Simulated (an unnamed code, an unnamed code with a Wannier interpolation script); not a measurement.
# Settings in Wannier-interpolated G0W0: ZrS2 (1T monolayer), part 2 of 2

Wanted: errors and cost of interpolated bands of ZrS2 (1T monolayer) under coarser or faulty settings.

unnamed code; maximally localised Wannier functions, LDA, plane waves, PAW. Known limits of the many-body steps: not at the basis limit; no spin-orbit coupling.

So far. Step 3 (Wannier model on 12×12×1): Near the gap the model misses directly solved bands by 0.2 meV r.m.s. and by 1 meV at most in the window tested. This tests the starting bands, not the corrections carried with them.

### Step 5. G0W0: 12×12×1 mesh, 530 empty bands, screening to 80 eV

Now the one-shot GW correction: screening in the RPA, then the self-energy of the levels asked for.

This step: G0W0 on LDA, plane waves, PAW.

File input.yaml:

```yaml
crystal:
  lattice:
    - [3.6112104441, 0.0, 0.0]
    - [-1.805605222, 3.127399983, 0.0]
    - [0.0, 0.0, 28.9]
  atoms:
    - { symbol: Zr, position: [0.0, 0.0, 0.5] }
    - { symbol: S, position: [0.3333333333, 0.6666666667, 0.5497265268] }
    - { symbol: S, position: [0.6666666667, 0.3333333333, 0.4502734732] }
  periodic: [true, true, false]
kpoints:
  mp_grid: { grid: [12, 12, 1] }
hamiltonian:
  xc: lda
scf:
  occupations: { method: fixed }
gw:
  n_empty_bands: 530
  ecut_chi: 80.0
  qp_bands: [v6, c3]
  screening: { model: contour_deformation }
```

Launch:

```console
$ dft run input.yaml --threads 12 --pin off --max-ram 27648MiB --backend cpu --events-out ev --progress --plain --runs-dir out
```

Numbers of over 12 decimals in the logs are rounded to 6 here.

Output:

```text
[...]
Crystal: 3 atoms, lattice volume = 326.388 Å³
Basis set: ecut = 420 eV, 6301 PW (Γ)
Bands: 16, of which v1, the nominal top of the filled ones, is band 12 counted from 1 (11 counted from 0)
Symmetry: 12 space group operations
[...]
k-points: 19 of 144
[...]
0    14     -4.9405   -10.6012    -4.6716   -16.2725  0.7215    -3.8916    -3.9408  root
[...]
18    12     -8.1619   -17.9996     2.6086   -14.9011  0.6838    -8.6646    -8.6519  root
    18    13     -4.1695   -10.0638    -5.2584   -16.3120  0.7080    -3.1222    -3.1797  root
    18    14     -3.3433   -10.6790    -5.3233   -16.9387  0.6816    -2.3539    -2.4069  root
    18    15     -3.3433   -10.6790    -5.3233   -16.9387  0.6816    -2.3539    -2.4069  root
[key lines of the parts left out:]
SCF converged after 7 iterations
Free energy (F): -5821.128003 eV
Fermi energy:    -6.507928 eV
```

Wall time 16 min (12 threads of Intel Xeon 6975P-C (Granite Rapids), shared host); peak memory 7.7 GiB; 2 h of CPU time.

The G0W0 gap on the mesh is 2.216 eV.

### Step 6. G0W0: 6×6×1 mesh, 530 empty bands, screening to 80 eV

Changes to input.yaml since step 5:

```diff
@@ -11,3 +11,3 @@
 kpoints:
-  mp_grid: { grid: [12, 12, 1] }
+  mp_grid: { grid: [6, 6, 1] }
 hamiltonian:
```

Output:

```text
[...]
Crystal: 3 atoms, lattice volume = 326.388 Å³
Basis set: ecut = 420 eV, 6301 PW (Γ)
Bands: 16, of which v1, the nominal top of the filled ones, is band 12 counted from 1 (11 counted from 0)
Symmetry: 12 space group operations
[...]
k-points: 7 of 36
[...]
0    14     -4.9461   -10.5040    -4.8250   -16.2746  0.7093    -3.9419    -4.0004  root
[...]
6    12     -8.1582   -18.0021     2.6541   -14.8992  0.6751    -8.6181    -8.6070  root
     6    13     -4.1757   -10.0574    -5.3229   -16.3171  0.7000    -3.1772    -3.2389  root
     6    14     -3.3466   -10.6851    -5.3639   -16.9420  0.6763    -2.4030    -2.4537  root
     6    15     -3.3466   -10.6851    -5.3639   -16.9420  0.6763    -2.4030    -2.4537  root
[key lines of the parts left out:]
SCF converged after 8 iterations
Free energy (F): -5821.115102 eV
Fermi energy:    -6.502415 eV
```

The job ended after 88 s (12 threads; peak memory 5.1 GiB).

The G0W0 gap on the mesh is 2.113 eV.

### Step 7. G0W0: 12×12×1 mesh, 246 empty bands, screening to 48 eV, plasmon pole

input.yaml, the sections that differ from step 6:

```yaml
kpoints:
  mp_grid: { grid: [12, 12, 1] }
gw:
  n_empty_bands: 246
  ecut_chi: 48
  qp_bands: [v6, c3]
  screening: { model: godby_needs }
# crystal, hamiltonian, scf: as in step 6
```

Output:

```text
[...]
Crystal: 3 atoms, lattice volume = 326.388 Å³
Basis set: ecut = 420 eV, 6301 PW (Γ)
Bands: 16, of which v1, the nominal top of the filled ones, is band 12 counted from 1 (11 counted from 0)
Symmetry: 12 space group operations
[...]
k-points: 19 of 144
[...]
0    14     -4.9405   -10.6012    -4.3644   -16.2725  0.7822    -3.6175    -3.6336  root
[...]
18    12     -8.1619   -17.9996     2.7323   -14.9011  0.7627    -8.5297    -8.5281  root
    18    13     -4.1695   -10.0638    -4.9092   -16.3120  0.7814    -2.8076    -2.8305  root
    18    14     -3.3433   -10.6790    -4.8818   -16.9387  0.7678    -1.9464    -1.9654  root
    18    15     -3.3433   -10.6790    -4.8818   -16.9387  0.7678    -1.9464    -1.9654  root
[key lines of the parts left out:]
SCF converged after 7 iterations
Free energy (F): -5821.128003 eV
Fermi energy:    -6.507928 eV
```

It took 4.1 min on 12 threads; peak memory 3.3 GiB.

The G0W0 gap on the mesh is 2.198 eV.

### Step 8. Interpolated results

Times are wall times on 12 threads of Intel Xeon 6975P-C (Granite Rapids), shared host, good to a factor of about two.

```
GW mesh  empty bands  cutoff (eV)            frequency  gap on mesh (eV)  gap over zone (eV)  direct gap (eV)  valence width (eV)  GW time
12×12×1          530           80  contour deformation             2.216               2.215            2.935               4.509   16 min
  6×6×1          530           80  contour deformation             2.113               2.122            2.843               4.516     88 s
12×12×1          246           48         plasmon pole             2.198               2.198            2.974               4.898  4.1 min
```

### Step 9. Outcome

```
12×12×1 mesh, 530 empty bands, screening to 80 eV               : 2.22 eV
6×6×1 mesh, 530 empty bands, screening to 80 eV                 : 2.12 eV
12×12×1 mesh, 246 empty bands, screening to 48 eV, plasmon pole : 2.20 eV
```

In words: The largest change, −0.09 eV in the gap over the zone, comes with 6×6×1 mesh, 530 empty bands, screening to 80 eV. The first run is a reference, not a converged one, and where a row moves several settings no single cause can be named. Rows on another GW mesh add that mesh's corrections to the bands of the one model. Coarser Wannier mesh (12×12×1): the miss near the gap goes from under 1 (the model on 24×24×1) to under 1 meV and the total spread from 26.0 to 25.2 Å². With 6×6×1 mesh, 530 empty bands, screening to 80 eV the gap over the zone moves by −0.09 eV and that on the mesh by −0.10 eV. With 12×12×1 mesh, 246 empty bands, screening to 48 eV, plasmon pole the gap over the zone moves by −0.02 eV and that on the mesh by −0.02 eV. Gaps over the zone and on the mesh differ where an edge lies off the mesh, or where a GW run starts from another density: the starting gap over the zone is 0.987 eV, on the GW meshes it is 0.987 eV and 0.978 eV. The many-body steps are scalar-relativistic: spin-orbit coupling is not in them.

[Paths, hosts, dates, memory and timing lines, banners, echoed tables and standing remarks are left out of the program output.]

[Logs are printed without paths, hosts, clocks, repeated set-up lines and the standing remarks that a program may print on its own settings, such as how far it seeks lower states.]

[Runs of the session that timed out or met a known fault of the program may be left out.]

[Hosts, paths, dates, database ids (printed as entryN), source tags and the programs' standing remarks are cut or masked in the printed files.]
